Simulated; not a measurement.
**Converging the field response of a MgF2 (110) film**

Which settings does the induced dipole of a MgF2 (110) film need, and which can be cut?

Program: an electronic-structure code. Level of theory: plane-wave DFT, PBE, built-in PAW, in the first sound run; inputs show where later runs differ. Results are calculated unless marked as measured.

**1. The starting structure**

The cell holds 18 atoms: 12 F and 6 Mg. Its edges and angles: a = 3.052 Å, b = 6.541 Å, c = 27.118 Å, α = 90.0°, β = 90.0°, γ = 90.0°. It derives from MgF2 (rutile MgF2). Vacuum lies along c.

**2. Run, setting first choice**

The first choice: the default cutoff of 420 eV, a 8×4×1 mesh, 18 Å of vacuum, 0.1 V/Å and a tight threshold. Each later run changes one input against this one; other functionals and files bring their own cutoffs.

Contents of input.yaml:

```yaml
crystal:
  lattice:
    - [3.052, 0.0, 0.0]
    - [0.0, 6.54073773, 0.0]
    - [0.0, 0.0, 27.11778839]
  atoms:
    - { symbol: F, position: [0.0, 0.5, 0.331885472] }
    - { symbol: Mg, position: [0.0, 0.0, 0.3794013429] }
    - { symbol: Mg, position: [0.5, 0.5, 0.3794013429] }
    - { symbol: F, position: [0.5, 0.803, 0.3794013429] }
    - { symbol: F, position: [0.5, 0.197, 0.3794013429] }
    - { symbol: F, position: [0.0, 0.5, 0.4269172138] }
    - { symbol: F, position: [0.0, 0.0, 0.4524841291] }
    - { symbol: Mg, position: [0.0, 0.5, 0.5] }
    - { symbol: Mg, position: [0.5, 0.0, 0.5] }
    - { symbol: F, position: [0.5, 0.303, 0.5] }
    - { symbol: F, position: [0.5, 0.697, 0.5] }
    - { symbol: F, position: [0.0, 0.0, 0.5475158709] }
    - { symbol: F, position: [0.0, 0.5, 0.5730827862] }
    - { symbol: Mg, position: [0.0, 0.0, 0.6205986571] }
    - { symbol: Mg, position: [0.5, 0.5, 0.6205986571] }
    - { symbol: F, position: [0.5, 0.803, 0.6205986571] }
    - { symbol: F, position: [0.5, 0.197, 0.6205986571] }
    - { symbol: F, position: [0.0, 0.5, 0.668114528] }
kpoints:
  mp_grid: { grid: [8, 4, 1] }
hamiltonian:
  xc: pbe
scf:
  occupations: { method: fixed }
  convergence: { dr2_threshold: 1.0e-10 }
efield:
  axis: 3
  dipole_correction: true
  ramp_position: 0.97
  ramp_width: 0.06
  amplitude: 0.1
output:
  write_potential: true
  write_density: true
  volumetric_format: npy
```

Command:

```console
dft run input.yaml --threads 4 --pin off --max-ram 6144MiB --backend cpu --events-out ev --progress --plain --runs-dir out
```

Numbers of over 12 decimals in the logs are rounded to 6 here.

Log:

```text
Engine: dft, x86_64-unknown-linux-gnu
Pseudopotentials: kind: paw
Pseudopotential: F, paw, valence charge 7, recommended cutoff 420 eV (normal), F.paw
Pseudopotential: Mg, paw, valence charge 10, recommended cutoff 420 eV (normal), Mg.paw
Functional definition: PBE
  parameter kappa = 0.804
  parameter beta = 0.066725
  exchange = pbe_x(kappa = kappa, mu = beta*pi^2/3)
  correlation = pbe_c(beta = beta)
Crystal: 18 atoms, lattice volume = 541.334 Å³
Basis set: ecut = 420 eV, 10485 PW (Γ)
Bands: 90, of which v1, the nominal top of the filled ones, is band 72 counted from 1 (71 counted from 0)
Symmetry: 4 space group operations
k-points: 15 of 32
Non-local potential: F, projectors of the file, l = 0: 2, l = 1: 2, l = 2: 1
Non-local potential: Mg, projectors of the file, l = 0: 3, l = 1: 2, l = 2: 1
PAW form: soft (Blöchl's): semilocal exchange-correlation on the pseudo side does not see the compensation charge
PAW one-centre angular grid: F, 110 points (default); XC on 64 Gauss nodes
PAW one-centre angular grid: Mg, 110 points (default); XC on 64 Gauss nodes
Initial density: superposition of atomic densities (neutral atoms: chi_scale 0, normalization atom, screened)
Initial wavefunctions: pseudopotential atomic-orbital guess
Functional: x = pbe(κ = 0.804, μ = 0.219515), c = pbe(β = 0.066725)
SCF iter   1: F=—  HF=-21280.295124 eV  |F-HF|=—  |Δ(HF+E_count)|=         —  Δρ=7.61e-2  dr2=2.89e1  ethr=3.10e-3  p=0.109 e·Å  D=3.65e-2 V/Å  ΔV_dip=-0.99 eV  dr2_dipole=1.79e-3  V_vac-E_F(+/−)=13.45/12.02 eV  ⟨swp⟩=5.3  Hψ=4550  notcnv=0  defer=239
efield: sawtooth ramp at fractional position 0.9700 (set: `efield.ramp_position`, or a place that a band, a saddle search or an elastic batch's reference lends), width 0.0600; the density the first Hamiltonian is built on has a dipole p = 0.109 e·Å; the dipole correction subtracts the counter field D = 3.65e-2 V/Å, which shifts the + side's vacuum level by -0.99 eV against the − side's; the planar-averaged density in the ramp window peaks in size at 9.0e-7 e/Å³
preconditioner: auto → Resta (q_TF=auto, 2.188 Å⁻¹)  ε∞=1.6  [insulator: Δε(μ)=8.484 eV  Ē_g=19.759 eV  n_scr=84 (ndim 8)  ℏωp=15.6 eV  f_vac=0.601  ε∞_Penn≈1.6  vacuum switching on, ρ_ref=2.8e-2 e/Å³]
SCF iter   2: F=—  HF=-21271.638058 eV  |F-HF|=—  |Δ(HF+E_count)|=    8.66e0  Δρ=3.36e-2  dr2=2.13e0  ethr=3.10e-3  p=0.074 e·Å  D=2.46e-2 V/Å  ΔV_dip=-0.67 eV  dr2_dipole=1.23e-4  V_vac-E_F(+/−)=9.35/7.60 eV  ⟨swp⟩=3.4  Hψ=2952  notcnv=0  defer=240  κ⁻¹=1.0e0(r=1)
SCF iter   3: F=—  HF=-21271.245818 eV  |F-HF|=—  |Δ(HF+E_count)|=   3.92e-1  Δρ=1.10e-2  dr2=4.72e-1  ethr=1.48e-3  p=0.066 e·Å  D=2.20e-2 V/Å  ΔV_dip=-0.60 eV  dr2_dipole=3.89e-5  V_vac-E_F(+/−)=9.58/7.76 eV  ⟨swp⟩=2.0  Hψ=2160  notcnv=0  defer=240  κ⁻¹=1.1e-2(r=2)
SCF iter   4: F=—  HF=-21271.248580 eV  |F-HF|=—  |Δ(HF+E_count)|=   2.76e-3  Δρ=1.97e-3  dr2=1.29e-2  ethr=3.28e-4  p=0.055 e·Å  D=1.84e-2 V/Å  ΔV_dip=-0.50 eV  dr2_dipole=5.84e-6  V_vac-E_F(+/−)=8.83/6.91 eV  ⟨swp⟩=3.0  Hψ=1766  notcnv=0  defer=240  κ⁻¹=9.6e-4(r=3)
SCF iter   5: F=—  HF=-21271.248531 eV  |F-HF|=—  |Δ(HF+E_count)|=   4.87e-5  Δρ=7.37e-4  dr2=1.29e-3  ethr=8.97e-6  p=0.056 e·Å  D=1.88e-2 V/Å  ΔV_dip=-0.51 eV  dr2_dipole=1.55e-6  V_vac-E_F(+/−)=8.91/7.00 eV  ⟨swp⟩=2.1  Hψ=2196  notcnv=0  defer=240  κ⁻¹=5.7e-5(r=4)
SCF iter   6: F=—  HF=-21271.249614 eV  |F-HF|=—  |Δ(HF+E_count)|=   1.08e-3  Δρ=2.08e-4  dr2=1.04e-4  ethr=8.99e-7  p=0.058 e·Å  D=1.94e-2 V/Å  ΔV_dip=-0.53 eV  dr2_dipole=4.29e-8  V_vac-E_F(+/−)=8.93/7.04 eV  ⟨swp⟩=2.7  Hψ=1905  notcnv=0  defer=240  κ⁻¹=3.7e-6(r=5)
SCF iter   7: F=—  HF=-21271.249674 eV  |F-HF|=—  |Δ(HF+E_count)|=   5.99e-5  Δρ=7.08e-5  dr2=9.52e-6  ethr=7.25e-8  p=0.058 e·Å  D=1.94e-2 V/Å  ΔV_dip=-0.53 eV  dr2_dipole=8.40e-9  V_vac-E_F(+/−)=8.93/7.03 eV  ⟨swp⟩=2.0  Hψ=1869  notcnv=0  defer=240  κ⁻¹=6.1e-7(r=6)
SCF iter   8: F=—  HF=-21271.249888 eV  |F-HF|=—  |Δ(HF+E_count)|=   2.15e-4  Δρ=2.00e-5  dr2=1.39e-6  ethr=6.61e-9  p=0.058 e·Å  D=1.93e-2 V/Å  ΔV_dip=-0.52 eV  dr2_dipole=1.08e-10  V_vac-E_F(+/−)=8.92/7.03 eV  ⟨swp⟩=2.2  Hψ=2005  notcnv=0  defer=232  κ⁻¹=6.7e-8(r=7)
SCF iter   9: F=—  HF=-21271.249888 eV  |F-HF|=—  |Δ(HF+E_count)|=   8.82e-9  Δρ=5.49e-6  dr2=8.60e-8  ethr=9.64e-10  p=0.058 e·Å  D=1.94e-2 V/Å  ΔV_dip=-0.52 eV  dr2_dipole=8.26e-12  V_vac-E_F(+/−)=8.92/7.03 eV  ⟨swp⟩=2.9  Hψ=1816  notcnv=0  defer=232  κ⁻¹=2.0e-9(r=8)
SCF iter  10: F=—  HF=-21271.249888 eV  |F-HF|=—  |Δ(HF+E_count)|=   5.53e-8  Δρ=1.08e-6  dr2=3.42e-9  ethr=5.97e-11  p=0.058 e·Å  D=1.94e-2 V/Å  ΔV_dip=-0.52 eV  dr2_dipole=5.25e-12  V_vac-E_F(+/−)=8.92/7.03 eV  ⟨swp⟩=2.0  Hψ=2063  notcnv=0  defer=232  κ⁻¹=8.9e-9(r=8)
SCF iter  11: F=—  HF=-21271.249888 eV  |F-HF|=—  |Δ(HF+E_count)|=   1.71e-9  Δρ=4.61e-7  dr2=4.77e-10  ethr=2.37e-12  p=0.058 e·Å  D=1.94e-2 V/Å  ΔV_dip=-0.52 eV  dr2_dipole=3.72e-14  V_vac-E_F(+/−)=8.92/7.03 eV  ⟨swp⟩=2.5  Hψ=1935  notcnv=0  defer=232  κ⁻¹=4.2e-9(r=8)
SCF iter  12: F=-21271.249888 eV  HF=-21271.249888 eV  |F-HF|=1.38e-10  |Δ(HF+E_count)|=  2.87e-10  Δρ=2.02e-7  dr2=7.69e-11  ethr=1.00e-12  p=0.058 e·Å  D=1.94e-2 V/Å  ΔV_dip=-0.52 eV  dr2_dipole=9.47e-16  V_vac-E_F(+/−)=8.92/7.03 eV  ⟨swp⟩=19.6  Hψ=7672  notcnv=0
SCF 1 converged in 12 iterations: F = -21271.249888 eV  dr2 = 7.69e-11
  greatest PAW one-centre occupation: 1.000 electrons in one spin orbital (limit 2), on the Mg atom at site 7 (counted from 0), in its partial waves of l = 0
WARN: The output density's exchange-correlation potential varies sharply where the density is thin. Do not read a vacuum level from v_tot or v_xc, or from such a field of the output density. On a cell that repeats whose density bears no net charge and no dipole along the vacuum's axis use v_es (v_loc + v_h of the components); under efield.dipole_correction with no amplitude use v_es + v_field, which holds any externa [...]
SCF converged after 12 iterations
Stability not checked: this state was not tested for a lower state beside it, because the mixer in use, unlike msr1, does not test its closes by its own steps (another_mixer; see scf.mixing.algorithm and scf.lower_state_search)
Free energy (F): -21271.249888 eV
Harris-Foulkes:  -21271.249888 eV  (|F-HF|=1.38e-10)
Internal energy: -21271.249888 eV  (E = F + TS)
E sigma→0 (E₀):  -21271.249888 eV
Fermi energy:    -3.594923 eV
Dipole field:    D = 0.019351 V/Å  (p = 0.057892 e·Å, saw-weighted, corrected)
Work function:   not extracted (applied field tilts the vacuum); planar V_es + V_field profile in the machine report
Levels:          The Fermi level and band energies are counted from a zero that moves with the ramp; work functions are not
--- Per-component energies (eV) ---
  E_band       = -3530.566134
  E_kinetic    = 2957.607286
  E_local      = -193032.600794  (includes V_loc(G=0)·N_el)
  E_nonlocal   = 1451.116632
  E_hartree    = 93759.814708
  E_xc         = -1141.165169
  E_vxc        = -1464.111643  (∫ρ·V_xc dr)
  E_paw        = -4163.171126  (= ΣΔE_a)
  E_vpaw       = -962.227268  (= ΣTr[D̂ρ^β])
  E_aug_tail   = 0.024939  (compensation charges beyond the density's cutoff)
  E_efield     = -0.005229  (sawtooth field / dipole correction)
  E_vefield    = -0.004669  (∫n·V_field dr)
  E_ewald      = 78897.128865
  E_smearing   = -0.000000  (= −TS)
  E_closure    = 0.000000  (closes the sum)
  Σ components = -21271.249888   (vs F -21271.249888, Δ=0.00e0)
--- Band table (eV; the first three rows and the last of 15) ---
  k-point 0: bands = [... 68 lower, -4.1368, -3.9724, -3.7867, -3.6948, 1.1197, 1.5800, 3.0309, 3.7891, ... 14 higher]
  k-point 1: bands = [... 68 lower, -4.1663, -3.9614, -3.7864, -3.7241, 1.3407, 1.7922, 3.2298, 3.9509, ... 14 higher]
  k-point 2: bands = [... 68 lower, -4.1965, -3.9491, -3.7861, -3.7543, 1.6085, 2.0636, 3.5234, 3.8848, ... 14 higher]
  k-point 14: bands = [... 68 lower, -4.2758, -4.0559, -3.8325, -3.6061, 4.3379, 4.7918, 5.9155, 6.3798, ... 14 higher]
```

Wall time 17 s (4 threads of Intel Xeon Platinum 8488C (Sapphire Rapids), shared host); peak memory 1.6 GiB; 67 s of CPU time.

Reading the cycles: dr2 is the Hartree energy of the density residual (eV), the measure of convergence; HF is the Harris–Foulkes estimate of the energy, which meets the free energy F at convergence.

Numbers from this step:

```yaml
gap_on_the_k_mesh: 4.715 eV
dipole_along_the_normal: 0.05789 e·Å
equivalent_conductor_thickness_p_eps_0ae: 5.248 Å
```

Running mean over 3.27 Å of the planar mean, with the applied field; the ramp of the sawtooth is left out. Electron's electrostatic potential energy less the highest filled level against z:

z (Å), electron's electrostatic potential energy less the highest filled level (eV) and a bar from the least value:
```
        4       7.29 ##########################
        5       7.39 ##########################
        6       7.48 ##########################
        7       7.34 ##########################
        8       5.82 ######################
        9       0.91 ########
       10      -1.31 #
       11      -1.77 
       12      -1.74 
       13      -1.68 
       14      -1.63 
       15      -1.59 #
       16      -1.52 #
       17      -1.11 ##
       18       0.88 ########
       19       6.10 ######################
       20       8.00 ############################
       21       8.45 #############################
       22       8.56 #############################
       23       8.66 ##############################
       24       8.76 ##############################
```

The dipole corresponds to a conductor 5.248 Å thick.

**3. Run, box 27.1 Å**

input.yaml, as its differences from that of step 2:

```diff
@@ -37,2 +37,4 @@
   amplitude: 0.1
+basis:
+  ecutwfc: "250 eV"
 output:
```

Log:

```text
Warning: basis.ecutwfc = 250 eV is below the records' recommended 420 eV, and the density's cutoff is lower with it unless basis.ecutrho_ratio is high enough to keep the records' density cutoff: compare with a run at a higher cutoff
[...]
k-point 0: bands = [... 68 lower, -4.3606, -4.1175, -3.9179, -3.9066, 0.9665, 1.4309, 2.8497, 3.4081, ... 14 higher]
  k-point 1: bands = [... 68 lower, -4.3371, -4.1243, -3.8955, -3.8919, 1.1985, 1.6508, 3.0519, 3.5941, ... 14 higher]
  k-point 2: bands = [... 68 lower, -4.3229, -4.1260, -3.8935, -3.8695, 1.4783, 1.9352, 3.3504, 3.7107, ... 14 higher]
  k-point 14: bands = [... 68 lower, -4.4424, -4.1966, -3.9960, -3.7442, 4.2425, 4.7002, 5.7947, 6.2609, ... 14 higher]
[key lines of the parts left out:]
SCF converged after 12 iterations
Free energy (F): -21235.458861 eV
Fermi energy:    -3.744171 eV
Dipole field:    D = 0.019105 V/Å  (p = 0.057155 e·Å, saw-weighted, corrected)
```

Elapsed: 7.5 s, on 4 threads; peak memory 0.88 GiB; 29 s of CPU time.

The dipole corresponds to a conductor 5.181 Å thick, -1.27 % from the first choice, at 0.43 times its CPU time.

**4. Single point, box 27.1 Å**

input.yaml, as its differences from that of step 3:

```diff
@@ -38,3 +38,3 @@
 basis:
-  ecutwfc: "250 eV"
+  ecutwfc: "330 eV"
 output:
```

Log:

```text
[...]
Crystal: 18 atoms, lattice volume = 541.334 Å³
Basis set: ecut = 330 eV, 7431 PW (Γ)
Bands: 90, of which v1, the nominal top of the filled ones, is band 72 counted from 1 (71 counted from 0)
Symmetry: 4 space group operations
k-points: 15 of 32
[...]
k-point 0: bands = [... 68 lower, -4.1516, -3.9871, -3.8090, -3.7091, 1.1062, 1.5671, 3.0171, 3.6714, ... 14 higher]
  k-point 1: bands = [... 68 lower, -4.1790, -3.9766, -3.8073, -3.7361, 1.3279, 1.7799, 3.2167, 3.8466, ... 14 higher]
  k-point 2: bands = [... 68 lower, -4.2079, -3.9618, -3.8056, -3.7650, 1.5968, 2.0523, 3.5116, 3.8710, ... 14 higher]
  k-point 14: bands = [... 68 lower, -4.2909, -4.0719, -3.8470, -3.6215, 4.3290, 4.7836, 5.9037, 6.3688, ... 14 higher]
[key lines of the parts left out:]
SCF converged after 12 iterations
Free energy (F): -21268.374820 eV
Fermi energy:    -3.609391 eV
Dipole field:    D = 0.019309 V/Å  (p = 0.057764 e·Å, saw-weighted, corrected)
```

It took 11 s on 4 threads; peak memory 1.2 GiB; 43 s of CPU time.

The dipole corresponds to a conductor 5.236 Å thick, -0.22 % from the first choice, at 0.65 times its CPU time.

**5. Run, box 27.1 Å (run 2)**

input.yaml, as its differences from that of step 4:

```diff
@@ -38,3 +38,3 @@
 basis:
-  ecutwfc: "330 eV"
+  ecutwfc: "600 eV"
 output:
```

Log:

```text
[...]
Crystal: 18 atoms, lattice volume = 541.334 Å³
Basis set: ecut = 600 eV, 17995 PW (Γ)
Bands: 90, of which v1, the nominal top of the filled ones, is band 72 counted from 1 (71 counted from 0)
Symmetry: 4 space group operations
k-points: 15 of 32
[...]
k-point 0: bands = [... 68 lower, -4.1363, -3.9721, -3.7863, -3.6945, 1.1205, 1.5807, 3.0307, 3.7548, ... 14 higher]
  k-point 1: bands = [... 68 lower, -4.1659, -3.9612, -3.7859, -3.7238, 1.3416, 1.7929, 3.2295, 3.9227, ... 14 higher]
  k-point 2: bands = [... 68 lower, -4.1960, -3.9488, -3.7855, -3.7539, 1.6096, 2.0645, 3.5230, 3.8842, ... 14 higher]
  k-point 14: bands = [... 68 lower, -4.2754, -4.0556, -3.8322, -3.6060, 4.3390, 4.7928, 5.9162, 6.3802, ... 14 higher]
[key lines of the parts left out:]
SCF converged after 12 iterations
Free energy (F): -21271.311810 eV
Fermi energy:    -3.594679 eV
Dipole field:    D = 0.019356 V/Å  (p = 0.057906 e·Å, saw-weighted, corrected)
```

The job ended after 28 s (4 threads; peak memory 2.4 GiB).

The dipole corresponds to a conductor 5.249 Å thick, +0.02 % from the first choice, at 1.7 times its CPU time.

**6. Single point, box 27.1 Å (run 2)**

input.yaml, as its differences from that of step 5:

```diff
@@ -25,3 +25,3 @@
 kpoints:
-  mp_grid: { grid: [8, 4, 1] }
+  mp_grid: { grid: [1, 1, 1] }
 hamiltonian:
@@ -37,4 +37,2 @@
   amplitude: 0.1
-basis:
-  ecutwfc: "600 eV"
 output:
```

Log:

```text
[...]
Crystal: 18 atoms, lattice volume = 541.334 Å³
Basis set: ecut = 420 eV, 10485 PW (Γ)
Bands: 90, of which v1, the nominal top of the filled ones, is band 72 counted from 1 (71 counted from 0)
Symmetry: 4 space group operations
k-points: 1
[...]
Internal energy: -21262.891374 eV  (E = F + TS)
E sigma→0 (E₀):  -21262.891374 eV
Fermi energy:    -3.553824 eV
Dipole field:    D = 0.020799 V/Å  (p = 0.062223 e·Å, saw-weighted, corrected)
Work function:   not extracted (applied field tilts the vacuum); planar V_es + V_field profile in the machine report
[...]
--- Band table (eV) ---
  k-point 0: bands = [... 68 lower, -3.9765, -3.8627, -3.5867, -3.5538, 1.1359, 1.5777, 3.0568, 3.8372, ... 14 higher]
[key lines of the parts left out:]
SCF converged after 12 iterations
Free energy (F): -21262.891374 eV
```

Wall time 1.4 s (4 threads); peak memory 0.53 GiB.

The dipole corresponds to a conductor 5.640 Å thick, +7.48 % from the first choice, at 0.063 times its CPU time.

**7. Single point, box 27.1 Å (run 3)**

input.yaml, as its differences from that of step 6:

```diff
@@ -25,3 +25,3 @@
 kpoints:
-  mp_grid: { grid: [1, 1, 1] }
+  mp_grid: { grid: [2, 1, 1] }
 hamiltonian:
```

Log:

```text
[...]
Crystal: 18 atoms, lattice volume = 541.334 Å³
Basis set: ecut = 420 eV, 10485 PW (Γ)
Bands: 90, of which v1, the nominal top of the filled ones, is band 72 counted from 1 (71 counted from 0)
Symmetry: 4 space group operations
k-points: 2
[...]
Fermi energy:    -3.544260 eV
Dipole field:    D = 0.019514 V/Å  (p = 0.058379 e·Å, saw-weighted, corrected)
Work function:   not extracted (applied field tilts the vacuum); planar V_es + V_field profile in the machine report
[...]
--- Band table (eV) ---
  k-point 0: bands = [... 68 lower, -4.0831, -3.9277, -3.7327, -3.6451, 1.1329, 1.5906, 3.0516, 3.7889, ... 14 higher]
  k-point 1: bands = [... 68 lower, -4.2312, -3.9896, -3.7918, -3.5443, 4.2340, 4.6885, 5.8742, 6.3358, ... 14 higher]
[key lines of the parts left out:]
SCF converged after 12 iterations
Free energy (F): -21270.771821 eV
```

It took 2 s on 4 threads; peak memory 0.77 GiB.

The dipole corresponds to a conductor 5.292 Å thick, +0.84 % from the first choice, at 0.10 times its CPU time.

**8. Single point, box 27.1 Å (run 4)**

input.yaml, as its differences from that of step 7:

```diff
@@ -25,3 +25,3 @@
 kpoints:
-  mp_grid: { grid: [2, 1, 1] }
+  mp_grid: { grid: [4, 2, 1] }
 hamiltonian:
```

Log:

```text
[...]
Crystal: 18 atoms, lattice volume = 541.334 Å³
Basis set: ecut = 420 eV, 10485 PW (Γ)
Bands: 90, of which v1, the nominal top of the filled ones, is band 72 counted from 1 (71 counted from 0)
Symmetry: 4 space group operations
k-points: 6 of 8
[...]
k-point 0: bands = [... 68 lower, -4.1361, -3.9718, -3.7860, -3.6942, 1.1199, 1.5802, 3.0312, 3.7892, ... 14 higher]
  k-point 1: bands = [... 68 lower, -4.1959, -3.9485, -3.7854, -3.7537, 1.6087, 2.0637, 3.5237, 3.8850, ... 14 higher]
  k-point 2: bands = [... 68 lower, -4.3335, -4.0859, -3.8944, -3.6398, 2.2745, 2.7348, 4.2175, 4.7910, ... 14 higher]
  k-point 5: bands = [... 68 lower, -4.2751, -4.0552, -3.8319, -3.6054, 4.3380, 4.7918, 5.9157, 6.3799, ... 14 higher]
[key lines of the parts left out:]
SCF converged after 12 iterations
Free energy (F): -21271.248044 eV
Fermi energy:    -3.594231 eV
Dipole field:    D = 0.019352 V/Å  (p = 0.057893 e·Å, saw-weighted, corrected)
```

Elapsed: 5.7 s, on 4 threads; peak memory 1.1 GiB; 21 s of CPU time.

The dipole corresponds to a conductor 5.248 Å thick, +0.00 % from the first choice, at 0.32 times its CPU time.

[end of part 1 of 3]

[Logs are printed without paths, hosts, clocks, repeated set-up lines and the standing remarks that a program may print on its own settings, such as how far it seeks lower states.]

[Hosts, paths, dates, database ids (printed as entryN), source tags and the programs' standing remarks are cut or masked in the printed files.]

[Maps of the electrostatic potential energy from the program leave out the sawtooth potential of an applied field or a dipole correction, so their vacuum need not be flat; planar profiles and work functions include it.]
